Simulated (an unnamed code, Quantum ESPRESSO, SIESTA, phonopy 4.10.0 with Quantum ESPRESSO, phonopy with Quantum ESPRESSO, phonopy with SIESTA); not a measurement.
**MgSi3 (Fm-3m): frozen phonons in the unit cell**

Wanted: relaxed cell and Γ modes of MgSi3 (Fm-3m), from more than one program.

Calculated with Quantum ESPRESSO 7.5; DFT PBE, scalar-relativistic, plane waves, JTH PAW pseudopotentials (first level).

The structure was built from a prototype and need not be the compound's stable phase.

**1. The structure**

It takes space group Fm-3m (No. 225, cubic). Conventional cell: a = 6.392 Å, b = 6.392 Å, c = 6.392 Å, α = 90.00°, β = 90.00°, γ = 90.00°. Nearest to Mg lie 14 Si at 2.77 to 3.20 Å. Nearest to Si lie 8 Si at 2.77 Å and 6 Mg at 3.20 Å. Nearest to Si lie 4 Si at 2.77 Å and 4 Mg at 2.77 Å. Farther neighbours are not listed.

As a file:

```cif
data_structure
_symmetry_space_group_name_H-M 'P 1'
_symmetry_Int_Tables_number 1
_cell_length_a 4.5196
_cell_length_b 4.5196
_cell_length_c 4.5196
_cell_angle_alpha 60.000
_cell_angle_beta 60.000
_cell_angle_gamma 60.000
_cell_volume 65.28
loop_
_atom_site_label
_atom_site_type_symbol
_atom_site_fract_x
_atom_site_fract_y
_atom_site_fract_z
_atom_site_occupancy
Mg1 Mg 0.00000 0.00000 0.00000 1
Si2 Si 0.50000 0.50000 0.50000 1
Si3 Si 0.75000 0.75000 0.75000 1
Si4 Si 0.25000 0.25000 0.25000 1
```

**2. A probe with smearing**

A cheap run with smearing and empty bands tells whether the crystal has a gap, which sets the smearing width and the k meshes later on.

This step: DFT PBE, scalar-relativistic, plane waves, PAW; PAW set soft_1 (unnamed code).

Contents of input.yaml:

```yaml
crystal:
  lattice:
    - [-3.1958279, 0.0, 3.1958279]
    - [0.0, 3.1958279, 3.1958279]
    - [-3.1958279, 3.1958279, 0.0]
  atoms:
    - { symbol: Mg, position: [0.0, 0.0, 0.0] }
    - { symbol: Si, position: [0.5, 0.5, 0.5] }
    - { symbol: Si, position: [0.75, 0.75, 0.75] }
    - { symbol: Si, position: [0.25, 0.25, 0.25] }
kpoints:
  mp_grid: { grid: [6, 6, 6] }
hamiltonian:
  xc: pbe
  pseudopotentials: { kind: paw, paw: { folder: soft_1 } }
scf:
  occupations: { method: gaussian, width: 0.1 }
output:
  forces: true
  stress: true
  eigenvalues: true
```

Run with:

```console
$ dft run input.yaml --threads 4 --pin off --max-ram 9216MiB --backend cpu --events-out ev --progress --plain --runs-dir out
```

Numbers of over 12 decimals in the logs are rounded to 6 here.

The program printed:

```text
Engine: dft, x86_64-unknown-linux-gnu
Pseudopotentials: kind: paw
Pseudopotential: Mg, paw, valence charge 10, recommended cutoff 420 eV (normal), soft_1/Mg.paw
Pseudopotential: Si, paw, valence charge 4, recommended cutoff 420 eV (normal), soft_1/Si.paw
Functional definition: PBE
  parameter kappa = 0.804
  parameter beta = 0.066725
  exchange = pbe_x(kappa = kappa, mu = beta*pi^2/3)
  correlation = pbe_c(beta = beta)
Crystal: 4 atoms, lattice volume = 65.280 Å³
Basis set: ecut = 420 eV, 1243 PW (Γ), exchange–correlation on 64×64×64 points (8 copies of the dense FFT grid, shifted against one another)
Bands: 15, of which v1, the nominal top of the filled ones, is band 11 counted from 1 (10 counted from 0)
Symmetry: 48 space group operations
Space group: Fm-3m (ITA 225), of the structure as read, at distance tolerance 4.0e-5 Å
k-points: 16 of 216
Non-local potential: Mg, projectors of the file, l = 0: 3, l = 1: 2, l = 2: 1
[...]
E_smearing   = -0.014726  (= −TS)
  E_closure    = 0.000000  (closes the sum)
  Σ components = -3829.624257   (vs F -3829.624257, Δ=0.00e0)
--- Forces (eV/Å), atoms counted from 1 ---
  atom   1  Mg    -0.00000000    -0.00000000    -0.00000000
  atom   2  Si     0.00000000    -0.00000000    -0.00000000
  atom   3  Si     0.00000000     0.00000000    -0.00000000
  atom   4  Si     0.00000000    -0.00000000     0.00000000
  max |Σ_I F_I| component: 9.25e-18 eV/Å
--- Stress (GPa, compression-positive) ---
       -0.562130       0.000000      -0.000000
        0.000000      -0.562130      -0.000000
        0.000000      -0.000000      -0.562130
  P = ⅓ Tr σ = -0.5621 GPa (-5.621 kbar)
--- Band table (eV; the first three rows and the last of 16) ---
  k-point 0: bands = [... 7 lower, 6.6277, 6.6277, 7.0493, 7.2759, 7.2759, 7.2759, 10.3036, 10.3036]
  k-point 1: bands = [... 7 lower, 6.1104, 6.1104, 7.5089, 7.8042, 7.8042, 9.6860, 9.6860, 9.8341]
  k-point 2: bands = [... 7 lower, 5.7491, 5.7491, 7.3359, 7.3359, 7.7910, 10.6635, 10.8464, 10.8464]
  k-point 15: bands = [... 7 lower, 2.9389, 5.7954, 7.3586, 8.9692, 10.5632, 12.1606, 13.0991, 13.5752]
[key lines of the parts left out:]
SCF converged after 7 iterations
Free energy (F): -3829.624257 eV
Fermi energy:    9.142492 eV
```

Elapsed: 0.57 s, on 4 threads of Intel Xeon at 2.70GHz, shared host; peak memory 0.32 GiB.

Numbers from this step:

```yaml
pressure: -0.5621 GPa
volume_per_atom: 16.32 Å³
gap_on_the_k_mesh: 0 eV
```

No gap opens on this mesh, so smearing is kept; the start stands at -0.56 GPa.

**3. Relaxing the cell, Quantum ESPRESSO PBE**

A level has its own equilibrium cell, which is sought here; levels that aren't relaxed below take the first one's cell. Plane waves with JTH PAW potentials: the basis doesn't move with the atoms and converges with the cutoff.

This step: DFT PBE, scalar-relativistic, plane waves, JTH PAW pseudopotentials (Quantum ESPRESSO 7.5).

Contents of relax.py:

```python
import os
import numpy as np
from ase.io import read, write
from ase.calculators.espresso import Espresso, EspressoProfile
from ase.constraints import FixSymmetry
from ase.optimize import BFGS
from ase.filters import FrechetCellFilter

def calculator(label):
    return Espresso(profile=EspressoProfile(command='mpirun -n 4 pw.x -nk 4', pseudo_dir=os.path.abspath('pseudo')), directory=label,
                    pseudopotentials={'Mg': 'Mg.upf', 'Si': 'Si.upf'}, kpts=(12, 12, 12),
                    input_data=dict(ecutwfc=68.0, ecutrho=340.0, occupations='smearing', smearing='fd', degauss=0.00735, conv_thr=1e-10,
                                    mixing_beta=0.7, electron_maxstep=200, tprnfor=True, tstress=True, disk_io='none'))

atoms = read('POSCAR')
atoms.set_constraint(FixSymmetry(atoms, symprec=1e-3))
atoms.calc = calculator('relax')
opt = BFGS(FrechetCellFilter(atoms), trajectory='relax.traj')
if not opt.run(fmax=0.002, steps=80):
    raise RuntimeError('relaxation not converged')
print('cell', atoms.cell.cellpar().round(4), 'volume per atom', round(atoms.get_volume() / len(atoms), 4))
```

Contents of POSCAR:

```
Mg Si
 1.0000000000000000
    -3.1958278999999998    0.0000000000000000    3.1958278999999998
     0.0000000000000000    3.1958278999999998    3.1958278999999998
    -3.1958278999999998    3.1958278999999998    0.0000000000000000
 Mg  Si 
   1   3
Direct
 -0.0000000000000000  0.0000000000000000 -0.0000000000000000
  0.5000000000000000  0.5000000000000000  0.5000000000000000
  0.7500000000000000  0.7500000000000000  0.7500000000000000
  0.2500000000000000  0.2500000000000000  0.2500000000000000
```

Run with:

```console
$ python relax.py
```

The program printed:

```text
[clock times left out]
Step          Energy          fmax
BFGS:    0    -3829.477788        0.041671
BFGS:    1    -3829.477860        0.038452
BFGS:    2    -3829.478172        0.000181
cell [ 4.5283  4.5283  4.5283 60.     60.     60.    ] volume per atom 16.4146
```

Step by step:

```tsv
step	energy less that of the first step (eV)	volume (Å³)
1	0.0000	65.28
2	-0.0001	65.31
3	-0.0004	65.66
```

```tsv
conventional cell, symmetrised	before	after	change
a (Å)	6.392	6.404	+0.2 %
b (Å)	6.392	6.404	+0.2 %
c (Å)	6.392	6.404	+0.2 %
volume (Å³/atom)	16.32	16.41	+0.6 %
```

Final coordinates:

```
CELL_PARAMETERS angstrom
-3.20199 0.00000 3.20199
0.00000 3.20199 3.20199
-3.20199 3.20199 0.00000
ATOMIC_POSITIONS crystal
Mg 0.00000 0.00000 0.00000
Si 0.50000 0.50000 0.50000
Si 0.75000 0.75000 0.75000
Si 0.25000 0.25000 0.25000
```

Worked out from the results:

* volume per atom: 16.41 Å³

The cutoff is raised for this step, since the stress converges more slowly than the forces and a low one would shrink the cell.

**4. Forces on displaced atoms, Quantum ESPRESSO PBE (own cell)**

At the zone centre all cells move alike, so single atoms of the unit cell are moved, by 0.02 Å along the few directions that symmetry leaves unlike.

Contents of forces.py:

```python
import os
import numpy as np
from ase.io import read, write
from ase.calculators.espresso import Espresso, EspressoProfile
from glob import glob

def calculator(label):
    return Espresso(profile=EspressoProfile(command='mpirun -n 4 pw.x -nk 4', pseudo_dir=os.path.abspath('pseudo')), directory=label,
                    pseudopotentials={'Mg': 'Mg.upf', 'Si': 'Si.upf'}, kpts=(12, 12, 12),
                    input_data=dict(ecutwfc=50.0, ecutrho=250.0, occupations='smearing', smearing='fd', degauss=0.00735, conv_thr=1e-10,
                                    mixing_beta=0.7, electron_maxstep=200, tprnfor=True, tstress=False, disk_io='none'))

forces = []
for name in sorted(glob('POSCAR-*')):
    atoms = read(name, format='vasp')
    atoms.calc = calculator(name.replace('POSCAR', 'disp'))
    forces.append(atoms.get_forces())
    print(name, 'energy', round(atoms.get_potential_energy(), 6), 'eV  largest force', round(float(abs(forces[-1]).max()), 5), 'eV/A', flush=True)
np.save('forces.npy', np.array(forces))
```

Contents of POSCAR:

```
Mg Si
 1.0000000000000000
    -3.2019900999999984    0.0000000000000000    3.2019900999999988
     0.0000000000000000    3.2019900999999984    3.2019900999999980
    -3.2019900999999984    3.2019900999999984    0.0000000000000000
 Mg  Si 
   1   3
Direct
  0.0000000000000000  0.0000000000000000 -0.0000000000000000
  0.5000000000000001  0.4999999999999999  0.5000000000000000
  0.7500000000000001  0.7500000000000000  0.7500000000000000
  0.2500000000000001  0.2500000000000000  0.2500000000000000
```

Contents of displace.py:

```python
import phonopy
from phonopy.interface.calculator import read_crystal_structure, write_supercells_with_displacements

cell, info = read_crystal_structure('POSCAR', interface_mode='vasp')
ph = phonopy.Phonopy(cell, supercell_matrix=[1, 1, 1], primitive_matrix='P')
ph.generate_displacements(distance=0.02)
write_supercells_with_displacements('vasp', ph.supercell, ph.supercells_with_displacements)
ph.save('phonopy_disp.yaml')
print(len(ph.supercells_with_displacements), 'displaced supercells of', len(ph.supercell), 'atoms')
```

Run with:

```console
$ python displace.py
$ python forces.py
```

The program printed:

```text
POSCAR-001 energy -3829.475124 eV  largest force 0.0522 eV/A
POSCAR-002 energy -3829.475488 eV  largest force 0.01779 eV/A
POSCAR-003 energy -3829.475282 eV  largest force 0.03278 eV/A
```

Hardware: 4 MPI ranks.

The largest force components lie between 0.018 and 0.052 eV/Å. The forces are taken at 50 Ry, well under the cutoff of the relaxation, so they carry a larger basis error.

**5. From forces to phonons, Quantum ESPRESSO PBE (own cell)**

Forces over shifts give the constants, symmetry fills in the rest, and the drift of the forces is removed so that the acoustic modes vanish at Γ.

Contents of phonons.py:

```python
import numpy as np
import phonopy

ph = phonopy.load('phonopy_disp.yaml', produce_fc=False, is_nac=False)
f = np.load('forces.npy')
ph.forces = f - f.mean(axis=1, keepdims=True)
ph.produce_force_constants()
ph.symmetrize_force_constants()
ph.run_qpoints([[0, 0, 0]])
print('THz', np.round(ph.qpoints.frequencies[0], 3))
ph.set_irreps([0, 0, 0], degeneracy_tolerance=0.05)
ph.show_irreps()
```

Run with:

```console
$ python phonons.py
```

The program printed:

```text
THz [0.    0.    0.    3.691 3.691 3.691 4.393 4.393 4.393 7.471 7.471 7.471]

-------------------------------
  Irreducible representations
-------------------------------
q-point: [0. 0. 0.]
Point group: m-3m
Point group at q-point: m-3m

Original rotation matrices:

     1         2         3         4         5         6
 --------  --------  --------  --------  --------  --------
  1  0  0  -1  0  0   1  1  1  -1 -1 -1   0  1  0   0 -1  0
  0  1  0   0 -1  0   0  0 -1   0  0  1   1  0  0  -1  0  0
  0  0  1   0  0 -1  -1  0  0   1  0  0  -1 -1 -1   1  1  1

     7         8         9        10        11        12
 --------  --------  --------  --------  --------  --------
  0  0 -1   0  0  1   0  0  1   0  0 -1  -1  0  0   1  0  0
  1  1  1  -1 -1 -1  -1 -1 -1   1  1  1   0 -1  0   0  1  0
  0 -1  0   0  1  0   1  0  0  -1  0  0   1  1  1  -1 -1 -1

    13        14        15        16        17        18
 --------  --------  --------  --------  --------  --------
 -1 -1 -1   1  1  1   0 -1  0   0  1  0   0  0  1   0  0 -1
  0  0  1   0  0 -1  -1  0  0   1  0  0   0  1  0   0 -1  0
  0  1  0   0 -1  0   0  0 -1   0  0  1  -1 -1 -1   1  1  1

    19        20        21        22        23        24
 --------  --------  --------  --------  --------  --------
 -1  0  0   1  0  0  -1 -1 -1   1  1  1   0 -1  0   0  1  0
  0  0 -1   0  0  1   1  0  0  -1  0  0   1  1  1  -1 -1 -1
  0 -1  0   0  1  0   0  0  1   0  0 -1  -1  0  0   1  0  0

    25        26        27        28        29        30
 --------  --------  --------  --------  --------  --------
  1  0  0  -1  0  0   1  1  1  -1 -1 -1   0  1  0   0 -1  0
 -1 -1 -1   1  1  1   0 -1  0   0  1  0   0  0  1   0  0 -1
  0  1  0   0 -1  0   0  0 -1   0  0  1   1  0  0  -1  0  0

    31        32        33        34        35        36
 --------  --------  --------  --------  --------  --------
  0  0 -1   0  0  1  -1 -1 -1   1  1  1   0 -1  0   0  1  0
[...]
37        38        39        40        41        42
 --------  --------  --------  --------  --------  --------
[...]
43        44        45        46        47        48
 --------  --------  --------  --------  --------  --------
[...]
Transformation matrix:

-0.500  0.000 -0.500
 0.000  0.500  0.500
 0.500  0.500  0.000

Rotation matrices after transformation matrix:

     E         i        C4        S4       C4^2       sgh
 --------  --------  --------  --------  --------  --------
[...]
C4        S4       C4^2       sgh       C2        sgd
 --------  --------  --------  --------  --------  --------
[...]
C4^2       sgh       C2        sgd       C3        S6
 --------  --------  --------  --------  --------  --------
[...]
C2        sgd       C3        S6        C4        S4
 --------  --------  --------  --------  --------  --------
[...]
C3        S6        C2        sgd       C3        S6
 --------  --------  --------  --------  --------  --------
[...]
C4        S4        C3        S6        C4        S4
 --------  --------  --------  --------  --------  --------
[...]
0  1  0   0 -1  0   0  0  1   0  0 -1   0  0  1   0  0 -1
  1  0  0  -1  0  0   1  0  0  -1  0  0   0 -1  0   0  1  0

    C3        S6        C2        sgd       C3        S6
 --------  --------  --------  --------  --------  --------
  0 -1  0   0  1  0  -1  0  0   1  0  0   0 -1  0   0  1  0
  0  0  1   0  0 -1   0  0  1   0  0 -1   0  0 -1   0  0  1
 -1  0  0   1  0  0   0  1  0   0 -1  0   1  0  0  -1  0  0

    C2        sgd       C3        S6        C4        S4
 --------  --------  --------  --------  --------  --------
 -1  0  0   1  0  0   0  1  0   0 -1  0   1  0  0  -1  0  0
  0  0 -1   0  0  1   0  0 -1   0  0  1   0  0 -1   0  0  1
  0 -1  0   0  1  0  -1  0  0   1  0  0   0  1  0   0 -1  0

Character table:

  1 (  -0.000): T1u
    ( 3,   0.0) ( 3, 180.0) ( 1,   0.0) ( 1, 180.0) ( 1, 180.0) ( 1,   0.0)
    ( 1,   0.0) ( 1, 180.0) ( 1, 180.0) ( 1,   0.0) ( 1, 180.0) ( 1,   0.0)
    ( 1, 180.0) ( 1,   0.0) ( 1, 180.0) ( 1,   0.0) ( 0,   0.0) ( 0,   0.0)
    ( 1, 180.0) ( 1,   0.0) ( 0,   0.0) ( 0,   0.0) ( 1,   0.0) ( 1, 180.0)
    ( 0,   0.0) ( 0,   0.0) ( 1, 180.0) ( 1,   0.0) ( 0,   0.0) ( 0,   0.0)
    ( 1,   0.0) ( 1, 180.0) ( 0,   0.0) ( 0,   0.0) ( 1,   0.0) ( 1, 180.0)
    ( 0,   0.0) ( 0,   0.0) ( 1, 180.0) ( 1,   0.0) ( 0,   0.0) ( 0,   0.0)
    ( 1, 180.0) ( 1,   0.0) ( 0,   0.0) ( 0,   0.0) ( 1,   0.0) ( 1, 180.0)

  4 (   3.691): T1u
    ( 3,   0.0) ( 3, 180.0) ( 1,   0.0) ( 1, 180.0) ( 1, 180.0) ( 1,   0.0)
    ( 1,   0.0) ( 1, 180.0) ( 1, 180.0) ( 1,   0.0) ( 1, 180.0) ( 1,   0.0)
    ( 1, 180.0) ( 1,   0.0) ( 1, 180.0) ( 1,   0.0) ( 0,   0.0) ( 0,   0.0)
    ( 1, 180.0) ( 1,   0.0) ( 0,   0.0) ( 0,   0.0) ( 1,   0.0) ( 1, 180.0)
    ( 0,   0.0) ( 0,   0.0) ( 1, 180.0) ( 1,   0.0) ( 0,   0.0) ( 0,   0.0)
    ( 1,   0.0) ( 1, 180.0) ( 0,   0.0) ( 0,   0.0) ( 1,   0.0) ( 1, 180.0)
    ( 0,   0.0) ( 0,   0.0) ( 1, 180.0) ( 1,   0.0) ( 0,   0.0) ( 0,   0.0)
    ( 1, 180.0) ( 1,   0.0) ( 0,   0.0) ( 0,   0.0) ( 1,   0.0) ( 1, 180.0)

  7 (   4.393): T2g
[...]
10 (   7.471): T1u
    ( 3,   0.0) ( 3, 180.0) ( 1,   0.0) ( 1, 180.0) ( 1, 180.0) ( 1,   0.0)
    ( 1,   0.0) ( 1, 180.0) ( 1, 180.0) ( 1,   0.0) ( 1, 180.0) ( 1,   0.0)
    ( 1, 180.0) ( 1,   0.0) ( 1, 180.0) ( 1,   0.0) ( 0,   0.0) ( 0,   0.0)
    ( 1, 180.0) ( 1,   0.0) ( 0,   0.0) ( 0,   0.0) ( 1,   0.0) ( 1, 180.0)
    ( 0,   0.0) ( 0,   0.0) ( 1, 180.0) ( 1,   0.0) ( 0,   0.0) ( 0,   0.0)
    ( 1,   0.0) ( 1, 180.0) ( 0,   0.0) ( 0,   0.0) ( 1,   0.0) ( 1, 180.0)
    ( 0,   0.0) ( 0,   0.0) ( 1, 180.0) ( 1,   0.0) ( 0,   0.0) ( 0,   0.0)
    ( 1, 180.0) ( 1,   0.0) ( 0,   0.0) ( 0,   0.0) ( 1,   0.0) ( 1, 180.0)
```

Worked out from the results:

| Property | Result |
| --- | --- |
| highest optical zone-centre mode (no LO-TO term) | 249.2 cm⁻¹ |
| lowest optical zone-centre mode | 123.1 cm⁻¹ |

No LO-TO term; unit eigenvectors of the mass-weighted matrix. Modes at Γ, with each element's share of the kinetic energy:

```tsv
mode	frequency (cm⁻¹)	symmetry	Mg %	Si %
1	0.0	T1u	22	78
2	0.0	T1u	22	78
3	0.0	T1u	22	78
4	123.1	T1u	9	91
5	123.1	T1u	9	91
6	123.1	T1u	9	91
7	146.5	T2g	0	100
8	146.5	T2g	0	100
9	146.5	T2g	0	100
10	249.2	T1u	69	31
11	249.2	T1u	69	31
12	249.2	T1u	69	31
```

Displacements in mode 5 (123.1 cm⁻¹), the largest set to 1:
```
Mg1  0.00 -0.25 -0.37
Si2  0.01  0.69  1.00
Si3  0.00 -0.23 -0.34
Si4  0.00 -0.23 -0.34
```

Displacements in mode 10 (249.2 cm⁻¹), the largest set to 1:
```
Mg1  0.00  0.04  1.00
Si2  0.00  0.00  0.02
Si3  0.00 -0.02 -0.44
Si4  0.00 -0.02 -0.44
```

The lowest optical mode at Γ lies at 123 cm⁻¹.

**6. Forces on displaced atoms, SIESTA PBE DZP**

Strictly confined atomic orbitals (DZP) keep the basis small; forces then carry an error of the basis and a ripple from the real-space grid.

This step: DFT PBE, numerical atomic orbitals (DZP), PseudoDojo norm-conserving pseudopotentials converted to PSML (SIESTA 5.4.2).

Contents of forces.py:

```python
import os
import numpy as np
from ase.io import read, write
from ase.units import Rydberg
from ase.calculators.siesta import Siesta
from ase.calculators.siesta.parameters import Species
from glob import glob

def calculator(label):
    return Siesta(label='siesta', directory=label, command='mpirun -n 4 siesta < PREFIX.fdf > PREFIX.out', xc='PBE', basis_set='DZP',
                  energy_shift=0.01 * Rydberg, mesh_cutoff=800 * Rydberg, spin='non-polarized', pseudo_path=os.path.abspath('pseudo'), symlink_pseudos=True,
                  species=[Species(symbol=e, basis_set='DZP', pseudopotential=e + '.psml') for e in ['Mg', 'Si']],
                  fdf_arguments={'kgrid.MonkhorstPack': ['12 0 0 0.0', '0 12 0 0.0', '0 0 12 0.0'], 'SCF.DM.Tolerance': 1e-6, 'MaxSCFIterations': 200, 'SCF.MustConverge': True,
                                 'ElectronicTemperature': '0.1 eV', 'SCF.Mixer.Weight': 0.2, 'SCF.Mixer.History': 8, 'Diag.ParallelOverK': True,
                                 'Grid.CellSampling': ['0.5 0.5 0.0', '0.5 0.0 0.5', '0.0 0.5 0.5']})

forces = []
for name in sorted(glob('POSCAR-*')):
    atoms = read(name, format='vasp')
    atoms.calc = calculator(name.replace('POSCAR', 'disp'))
    forces.append(atoms.get_forces())
    print(name, 'energy', round(atoms.get_potential_energy(), 6), 'eV  largest force', round(float(abs(forces[-1]).max()), 5), 'eV/A', flush=True)
np.save('forces.npy', np.array(forces))
```

POSCAR is that of step 4.

displace.py is that of step 4.

Run with:

```console
$ python displace.py
$ python forces.py
```

The program printed:

```text
POSCAR-001 energy -1958.664341 eV  largest force 0.08476 eV/A
POSCAR-002 energy -1958.665158 eV  largest force 0.02838 eV/A
POSCAR-003 energy -1958.664913 eV  largest force 0.04541 eV/A
```

Numbers from this step:

```yaml
net_force_left_over_by_displaced_cell: 0.00409, 1.10e-4, 5.00e-4 eV/Å
```

The largest force components lie between 0.028 and 0.085 eV/Å.

[end of part 1 of 2]

[Host names and launcher messages were left out of these logs when they were recorded.]

[Logs are printed without paths, hosts, clocks, repeated set-up lines and the standing remarks that a program may print on its own settings, such as how far it seeks lower states.]

[Hosts, paths, dates, database ids (printed as entryN), source tags and the programs' standing remarks are cut or masked in the printed files.]
